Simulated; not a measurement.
# HfB2/SiC/Cd: conductance for both polarities, part 3 of 6

Wanted: the change of resistance of HfB2/SiC/Cd with the barrier's polarity. The lower electrode is HfB2 AlB2(0001), the upper one Cd hcp(0001); the barrier is SiC wurtzite(0001) (whole bilayers). In the first transport cell, after relaxation, the nearest pair of electrode and barrier is Hf–C at 2.51 Å, at a slant, at the lower face and Cd–Si at 3.13 Å, at a slant, at the upper one. All share a net of side 3.15 Å, which strains the lower electrode by +0.0 %, the upper one by +4.0 % and the barrier by +1.9 %, against typed lattice constants near PBE's. The first steps treat the bulk electrodes alone.

PBE DFT, plane waves, PAW files (the session's first sound run).

So far. Step 4 (Relaxation, polarity C face on the lower electrode): The largest force component on a free atom ends at 0.013 eV/Å. The work functions of the outer faces are 6.07 and 3.96 eV.

**5. The open system: T(E), polarity C face on the lower electrode, gap between the electrodes 12.54 Å**

This step: PBE DFT, plane waves, PAW files; ballistic transmission by layer matching between semi-infinite leads.

System of this step: HfB2/SiC/Cd. The cell holds 41 atoms: 8 Hf, 14 B, 4 C, 4 Si and 11 Cd. Its edges and angles: a = 3.150 Å, b = 3.150 Å, c = 77.077 Å, α = 90.0°, β = 90.0°, γ = 120.0°. Regions: left electrode, 22 atoms (8 Hf and 14 B); barrier, 8 atoms (4 C and 4 Si); right electrode, 11 atoms (11 Cd). Vacuum lies along c.

The relaxed core is set between ideal electrode layers (this cell holds 8 atomic planes between the electrodes; where that differs from the relaxed slab, whole periods were copied in or cut out without a new relaxation), which the solver continues as semi-infinite leads. A wide energy window on a coarse mesh (12×12) shows where the Fermi level lies against the barrier's bands; the projected density of states shows how far the metals' states reach in.

File input.yaml:

```yaml
crystal:
  lattice:
    - [3.15, 0.0, 0.0]
    - [-1.575, 2.7279800219, 0.0]
    - [0.0, 0.0, 77.0770170458]
  atoms:
    - { symbol: Hf, position: [0.0, 0.0, 0.0908182526] }
    - { symbol: B, position: [0.33333333, 0.66666667, 0.1134273308] }
    - { symbol: B, position: [0.66666667, 0.33333333, 0.1134273308] }
    - { symbol: Hf, position: [0.0, 0.0, 0.1360364091] }
    - { symbol: B, position: [0.33333333, 0.66666667, 0.1586454874] }
    - { symbol: B, position: [0.66666667, 0.33333333, 0.1586454874] }
    - { symbol: Hf, position: [0.0, 0.0, 0.1812545656] }
    - { symbol: B, position: [0.33333333, 0.66666667, 0.2038636439] }
    - { symbol: B, position: [0.66666667, 0.33333333, 0.2038636439] }
    - { symbol: Hf, position: [0.0, 0.0, 0.2264727222] }
    - { symbol: B, position: [0.33333333, 0.66666667, 0.2490818004] }
    - { symbol: B, position: [0.66666667, 0.33333333, 0.2490818004] }
    - { symbol: Hf, position: [0.0, 0.0, 0.2716908787] }
    - { symbol: B, position: [0.33333333, 0.66666667, 0.294299957] }
    - { symbol: B, position: [0.66666667, 0.33333333, 0.294299957] }
    - { symbol: Hf, position: [0.0, 0.0, 0.3169090353] }
    - { symbol: B, position: [0.33333333, 0.66666667, 0.3395181135] }
    - { symbol: B, position: [0.66666667, 0.33333333, 0.3395181135] }
    - { symbol: Hf, position: [0.0, 0.0, 0.3621271918] }
    - { symbol: B, position: [0.33333333, 0.66666667, 0.3847362701] }
    - { symbol: B, position: [0.66666667, 0.33333333, 0.3847362701] }
    - { symbol: Hf, position: [0.0, 0.0, 0.4068080264] }
    - { symbol: C, position: [0.33333333, 0.66666667, 0.4293082497] }
    - { symbol: Si, position: [0.66666667, 0.33333333, 0.437569212] }
    - { symbol: C, position: [0.66666667, 0.33333333, 0.4622101535] }
    - { symbol: Si, position: [0.33333333, 0.66666667, 0.4702971296] }
    - { symbol: C, position: [0.33333333, 0.66666667, 0.4949837847] }
    - { symbol: Si, position: [0.66666667, 0.33333333, 0.5031484424] }
    - { symbol: C, position: [0.66666667, 0.33333333, 0.5279506725] }
    - { symbol: Si, position: [0.33333333, 0.66666667, 0.536415439] }
    - { symbol: Cd, position: [0.66666667, 0.33333333, 0.5694618788] }
    - { symbol: Cd, position: [0.33333333, 0.66666667, 0.6029211768] }
    - { symbol: Cd, position: [0.66666667, 0.33333333, 0.6369501291] }
    - { symbol: Cd, position: [0.33333333, 0.66666667, 0.6709790814] }
    - { symbol: Cd, position: [0.66666667, 0.33333333, 0.7050080337] }
    - { symbol: Cd, position: [0.33333333, 0.66666667, 0.739036986] }
    - { symbol: Cd, position: [0.66666667, 0.33333333, 0.7730659383] }
    - { symbol: Cd, position: [0.33333333, 0.66666667, 0.8070948906] }
    - { symbol: Cd, position: [0.66666667, 0.33333333, 0.8411238429] }
    - { symbol: Cd, position: [0.33333333, 0.66666667, 0.8751527952] }
    - { symbol: Cd, position: [0.66666667, 0.33333333, 0.9091817474] }
kpoints:
  mp_grid: { grid: [12, 12, 1] }
scf:
  occupations: { method: fermi_dirac, width: 0.1 }
  max_iter: 150
hamiltonian:
  xc: pbe
output:
  transmission:
    kmesh: [12, 12]
    e_range: [-4, 2]
    de: 0.1
    leads: [[9, 12], [35, 37]]
  dos: { projected: true, e_range: [-6, 5], de: 0.05 }
  write_potential: true
  write_density: true
  volumetric_format: npy
  elf: true
```

Launch:

```console
$ dft run input.yaml --threads 4 --pin off --max-ram 12288MiB --backend cpu --events-out ev --progress --plain --runs-dir out
```

Numbers of over 12 decimals in the logs are rounded to 6 here.

The program printed:

```text
[...]
Crystal: 41 atoms, lattice volume = 662.333 Å³
Basis set: ecut = 420 eV, 12773 PW (Γ)
Bands: 302, of which v1, the nominal top of the filled ones, is band 251 counted from 1 (250 counted from 0)
Symmetry: 6 space group operations
[...]
k-points: 19 of 144 (time reversal used)
[...]
SCF iter   1: F=—  HF=-222320.630422 eV  |F-HF|=—  |Δ(HF+E_count)|=         —  Δρ=7.79e-3  dr2=1.17e2  ethr=1.77e-3  ⟨swp⟩=7.4  Hψ=23686  notcnv=0  defer=218
[...]
SCF iter  11: F=-222320.142291 eV  HF=-222320.142291 eV  |F-HF|=2.31e-8  |Δ(HF+E_count)|=   1.48e-9  Δρ=1.05e-6  dr2=3.25e-8  ethr=1.99e-11  ⟨swp⟩=20.4  Hψ=27060  notcnv=0
SCF 1 converged in 11 iterations: F = -222320.142291 eV  dr2 = 3.25e-8
[...]
transmission: 124 of 1216 steps passed
transmission: 244 of 1216 steps passed
[...]
transmission: 1216 of 1216 steps passed
WARN: The output density's exchange-correlation potential varies sharply where the density is thin. Do not read a vacuum level from v_tot or v_xc, or from such a field of the output density. On a cell that repeats whose density bears no net charge and no dipole along the vacuum's axis use v_es (v_loc + v_h of the components); under efield.dipole_correction with no amplitude use v_es + v_field, which holds any externa [...]
SCF converged after 11 iterations
Free energy (F): -222320.142291 eV
[...]
Internal energy: -222319.839228 eV  (E = F + TS)
E sigma→0 (E₀):  -222319.990759 eV
Entropy (-TS):   -0.303063 eV (-7.392 meV/atom)
Fermi energy:    13.162137 eV
[...]
--- Band table (eV; the first three rows and the last of 19) ---
  k-point 0: bands = [... 247 lower, 12.5947, 12.9772, 13.4419, 13.4419, 13.5458, 13.5728, 13.6513, 13.6513, ... 47 higher]
  k-point 1: bands = [... 247 lower, 12.6040, 12.8070, 13.1909, 13.4196, 13.4624, 13.6870, 13.7168, 13.9635, ... 47 higher]
  k-point 2: bands = [... 247 lower, 12.3428, 12.3991, 12.4697, 12.5120, 12.9845, 13.0010, 14.0462, 14.1348, ... 47 higher]
  k-point 18: bands = [... 247 lower, 13.1652, 13.1686, 13.3429, 13.3429, 13.3476, 13.3930, 13.3992, 13.6503, ... 47 higher]
--- Transmission ---
  basis      : 73 plane waves across, 64 finite elements along
  points     : 19, standing for a mesh of 12 x 12
  energies   : 61 from -4.000000 to 2.000000 eV about the Fermi level, 0.100000 eV apart; the leads are filled to 0.000000 eV, and channels, transmission and decay are at 0.000000 eV
  crystal 0  : Hf1B2, at the sites [9, 12], period 3.4853 Å, over 24.40 Å; its Hamiltonian steps by up to 53.7 meV: too much for a lead, lay more layers or, if its atoms are ordered, name the step of that order
    offset         : up to 0.0000 Å between an atom of the period and one for which it stands
    channels       : 3.402778e-1 a spin
    conductance    : none, the energies end too early or step too widely for 300 K: set another output.transmission.e_range or a lower de, or, where they end at an eighth of basis.ecutwfc, a higher one
    slowest decay  : 0.0894 /Å at (0.2500, 0.1667)
  crystal 1  : Cd2, at the sites [35, 37], period 5.2457 Å, over 26.23 Å; its Hamiltonian steps by up to 15.6 meV
[...]
channels       : 1.090278e0 a spin
[...]
slowest decay  : 0.0179 /Å at (0.1667, 0.1667)
  junction   : crystal 0 to crystal 1, 19.37 to 53.73 Å
    transmission   : 2.547240e-3 a spin
[...]
```

Elapsed: 7 min, on 4 threads of Arm Neoverse V1, shared host; peak memory 6.3 GiB.

The column dr2 measures how far the density is from self-consistency, as an energy; F and HF (Harris–Foulkes) agree once it is small.

This step gave:

```
free energy                                         : -222320.1423 eV
Fermi energy                                        : 13.16 eV
level to which the leads are filled                 : 0 eV from the Fermi level
transmission at the Fermi level (a spin, zone mean) : 0.002547
channels of the lower lead                          : 0.3403
channels of the upper lead                          : 1.090
potential step in the lower lead                    : 53.7 meV
potential step in the upper lead                    : 15.6 meV
```

One spin. Transmission, zone mean against energy, zero at the Fermi level:

| energy (eV) | transmission, zone mean |
| --- | --- |
| -4.00 | 0.281 |
| -3.80 | 0.229 |
| -3.70 | 0.187 |
| -3.50 | 0.111 |
| -3.40 | 0.0977 |
| -3.20 | 0.0415 |
| -3.00 | 0.0459 |
| -2.90 | 0.0451 |
| -2.70 | 0.0489 |
| -2.50 | 0.0470 |
| -2.40 | 0.0439 |
| -2.20 | 0.0611 |
| -2.10 | 0.0452 |
| -1.90 | 0.0300 |
| -1.70 | 0.0151 |
| -1.60 | 0.00782 |
| -1.40 | 0.00879 |
| -1.20 | 0.00928 |
| -1.10 | 0.00884 |
| -0.90 | 0.00778 |
| -0.80 | 0.00678 |
| -0.60 | 0.00135 |
| -0.40 | 0.00116 |
| -0.30 | 9.1e-4 |
| -0.10 | 0.00202 |
| 0.00 | 0.00255 |
| 0.10 | 0.00195 |
| 0.20 | 0.00228 |
| 0.40 | 0.00286 |
| 0.50 | 0.00540 |
| 0.70 | 0.00562 |
| 0.90 | 0.0192 |
| 1.00 | 0.0211 |
| 1.20 | 0.0227 |
| 1.40 | 0.0462 |
| 1.50 | 0.0703 |
| 1.70 | 0.212 |
| 1.80 | 0.190 |
| 2.00 | 0.167 |

One spin. The open channels, zone mean by energy, zero at the Fermi level:

| energy (eV) | lower lead | upper lead |
| --- | --- | --- |
| -4.00 | 1.32 | 0.632 |
| -3.80 | 1.32 | 0.757 |
| -3.60 | 1.03 | 0.757 |
| -3.40 | 0.674 | 0.757 |
| -3.20 | 0.299 | 0.840 |
| -3.00 | 0.569 | 0.840 |
| -2.80 | 0.688 | 0.840 |
| -2.60 | 0.674 | 0.861 |
| -2.30 | 0.729 | 0.958 |
| -2.10 | 0.854 | 0.917 |
| -1.90 | 0.812 | 1 |
| -1.70 | 0.854 | 1 |
| -1.50 | 0.521 | 0.965 |
| -1.30 | 0.646 | 1.05 |
| -1.10 | 0.632 | 1.09 |
| -0.90 | 0.632 | 0.757 |
| -0.70 | 0.257 | 0.826 |
| -0.50 | 0.215 | 0.826 |
| -0.30 | 0.257 | 0.910 |
| -0.10 | 0.340 | 1.01 |
| 0.00 | 0.340 | 1.09 |
| 0.10 | 0.340 | 1.05 |
| 0.30 | 0.521 | 1.01 |
| 0.60 | 0.688 | 1.23 |
| 0.80 | 0.688 | 1.19 |
| 1.00 | 1.03 | 1.30 |
| 1.20 | 1.08 | 1.26 |
| 1.40 | 1.41 | 1.30 |
| 1.60 | 1.62 | 1.55 |
| 1.80 | 1.69 | 1.51 |
| 2.00 | 1.69 | 1.47 |

Transmission over k1 and k2. At 0.0000 eV from the Fermi level.

Ten even steps from '_' (0.00 × 1e-2) to '@' (1.99 × 1e-2):
```
________________@@____@@
**______________**______
________________________
**________--________**@@
________--------________
__________--**--________
__________--------______
**@@**________--________
________________________
**______**______________
__@@____@@______________
____**__**______**__**__
```
Columns: k1 (b1) from -0.5 to 0.417; rows upwards: k2 (b2) from -0.5 to 0.417.

Open channels of the lower lead over k1 and k2. At 0.0000 eV from the Fermi level.

Ten even steps from '_' (0.00) to '@' (2.00):
```
________________++____++
++______@@______++______
________________________
++__@@____@@____@@__++++
________@@++++@@________
__________++++++________
__________@@++++@@______
++++++__@@____@@____@@__
________________________
++______++______@@______
__++____++______________
____++__++______++__++__
```
Columns: k1 (b1) from -0.5 to 0.417; rows upwards: k2 (b2) from -0.5 to 0.417.

Open channels of the upper lead over k1 and k2. At 0.0000 eV from the Fermi level.

Ten even steps from '0' (0.00) to '9' (3.00):
```
603333066666
333000333696
330333303366
330333330336
630333333036
603333333330
663033333303
363303333303
366330333303
369633300033
666666033330
663336663336
```
Columns: k1 (b1) from -0.5 to 0.417; rows upwards: k2 (b2) from -0.5 to 0.417.

Projected DOS an atom over height of the atomic layer and energy from the Fermi level. Layers: Hf B2 Hf B2 Hf B2 Hf B2 Hf B2 Hf B2 Hf B2 Hf C Si C Si C Si C Si Cd Cd Cd Cd Cd Cd Cd Cd Cd Cd Cd; projections on atoms miss part of the total, and the computed bands can run out at the top of the range; a column is the mean of 3 neighbouring layers, the last of those left over.

Values in states/eV, 22 rows by 12 columns, each cell a mean:
```
0.94 0.58 0.82 0.55 0.82 0.36 0.49 0.20 0.03 0.03 0.03 0.02
0.73 0.53 0.86 0.54 0.83 0.29 0.31 0.20 0.03 0.03 0.03 0.02
0.66 0.45 0.72 0.48 0.71 0.27 0.31 0.26 0.04 0.03 0.03 0.03
0.74 0.41 0.63 0.39 0.70 0.27 0.36 0.24 0.04 0.04 0.04 0.05
0.72 0.37 0.57 0.38 0.68 0.30 0.33 0.22 0.06 0.06 0.06 0.05
0.71 0.33 0.53 0.35 0.69 0.31 0.27 0.20 0.08 0.07 0.08 0.07
0.56 0.34 0.49 0.33 0.52 0.24 0.25 0.18 0.11 0.10 0.11 0.09
0.53 0.29 0.44 0.30 0.51 0.17 0.14 0.14 0.11 0.15 0.13 0.15
0.36 0.16 0.29 0.21 0.44 0.18 0.05 0.19 0.16 0.17 0.18 0.20
0.46 0.08 0.16 0.12 0.24 0.06 0.04 0.25 0.21 0.19 0.16 0.19
0.65 0.08 0.10 0.06 0.15 0.02 0.03 0.23 0.20 0.16 0.15 0.13
0.38 0.12 0.18 0.11 0.19 0.02 0.02 0.13 0.10 0.13 0.14 0.14
0.40 0.19 0.28 0.15 0.29 0.04 0.02 0.14 0.14 0.16 0.17 0.20
0.57 0.23 0.35 0.24 0.38 0.08 0.05 0.19 0.21 0.21 0.21 0.28
0.54 0.36 0.47 0.30 0.40 0.12 0.12 0.28 0.26 0.24 0.27 0.26
0.40 0.45 0.51 0.43 0.40 0.23 0.25 0.37 0.18 0.19 0.18 0.26
0.46 0.54 0.55 0.52 0.49 0.42 0.38 0.41 0.24 0.25 0.25 0.29
0.55 0.72 0.75 0.74 0.66 0.61 0.53 0.45 0.24 0.23 0.24 0.26
0.40 0.44 0.44 0.49 0.45 0.54 0.51 0.42 0.20 0.21 0.19 0.24
0.29 0.37 0.34 0.35 0.42 0.59 0.52 0.41 0.20 0.21 0.20 0.24
0.32 0.39 0.34 0.38 0.36 0.50 0.33 0.32 0.23 0.22 0.23 0.20
0.19 0.24 0.24 0.30 0.29 0.55 0.37 0.36 0.16 0.17 0.16 0.18
```
Columns: height of the atomic layer (Å) from 8.74 to 70.1 (not evenly spaced); rows upwards: energy from the Fermi level (eV) from -6 to 5.

Valence density in the ca plane at fractional y = 0.333, with atoms of B and Si and C and Cd within 0.2 Å of it. It is the smooth field of the valence electrons, not physical close to the nuclei.

Ten steps, logarithmic in the rise over the least value, from '0' (0 e/Å³) to '9' (23 e/Å³), each cell a mean:
```
12232100012211122321000135531000110000245420
23443200011101234432000368863000000001588741
33444200011002334442000379973100000002699851
23443200011111234432000268862000000001478741
11222100012211112221000124421000110000244310
00111100112110001111000001100001221000011000
00011100112110000111000000000001332000000000
00111100112210001111000001100001221000011100
```
Columns run along c (16.0 Å, from fractional 0.45 to 0.66 of the cell), rows up along a (3.1 Å). Atoms in or near the plane, at fractional coordinates: C at (0.46, 0.67), Si at (0.50, 0.67), C at (0.53, 0.67), Cd at (0.57, 0.67), Cd at (0.64, 0.67).

Electrostatic potential energy in the ca plane at fractional y = 0.333, with atoms of B and Si and C and Cd within 0.2 Å of it. With pseudopotentials it is smooth inside the atoms' cores, unlike the true potential.

Values in eV, 5 rows by 16 columns, each cell a mean:
```
  0   4   9   9  -5  10  10   6 -19   5  -5  12   8 -18   5  -5
-24 -13  13   4 -38  10  13  -2 -46  -9 -41  11   1 -46  -8 -42
 -1   3  10   9  -6  10  10   6 -20   5  -7  12   8 -19   5  -7
 10   9   0   7  10   4   1  10   9  13   7   7  12  10  13   9
 10   9  -1   7  10   4   1  10  10  13   7   7  12  10  13   9
```
Columns run along c (16.0 Å, from fractional 0.33 to 0.54 of the cell; values clipped at the 3rd and 97th percentile), rows up along a (3.1 Å). Atoms in or near the plane, at fractional coordinates: B at (0.34, 0.67), B at (0.38, 0.67), Si at (0.44, 0.67), C at (0.46, 0.67), Si at (0.50, 0.67), C at (0.53, 0.67).

ELF in the ca plane at fractional y = 0.333, with atoms of B and Si and C and Cd within 0.2 Å of it. It is the smooth field of the valence electrons, not physical close to the nuclei.

Ten even steps from '0' (0.01) to '9' (0.89), each cell a mean:
```
67776311246777422112577545678984125785457789
74247533466325754433442248974774013432499757
72026654575004776543321359950474002223499504
75357533466436654333443248976784114542489767
57775211136776421112577644678984125786456789
36763122224665213212577631246753346786312467
35653134214564224312677630023433456776200234
46764122225775222212578631247763246787312467
```
Columns run along c (16.0 Å, from fractional 0.33 to 0.54 of the cell), rows up along a (3.1 Å). Atoms in or near the plane, at fractional coordinates: B at (0.34, 0.67), B at (0.38, 0.67), Si at (0.44, 0.67), C at (0.46, 0.67), Si at (0.50, 0.67), C at (0.53, 0.67).

At the Fermi level the transmission is 0.0025, as a zone mean for one spin on this coarse mesh. At the Fermi level the layers of this cell's barrier hold from 0.016 to 0.44 states an eV and atom. In the worse lead the potential repeats within 54 meV, which the program flags as too much for a lead, so G carries that doubt.

(Continued in part 4 of 6.)

[Logs are printed without paths, hosts, clocks, repeated set-up lines and the standing remarks that a program may print on its own settings, such as how far it seeks lower states.]

[Hosts, paths, dates, database ids (printed as entryN), source tags and the programs' standing remarks are cut or masked in the printed files.]
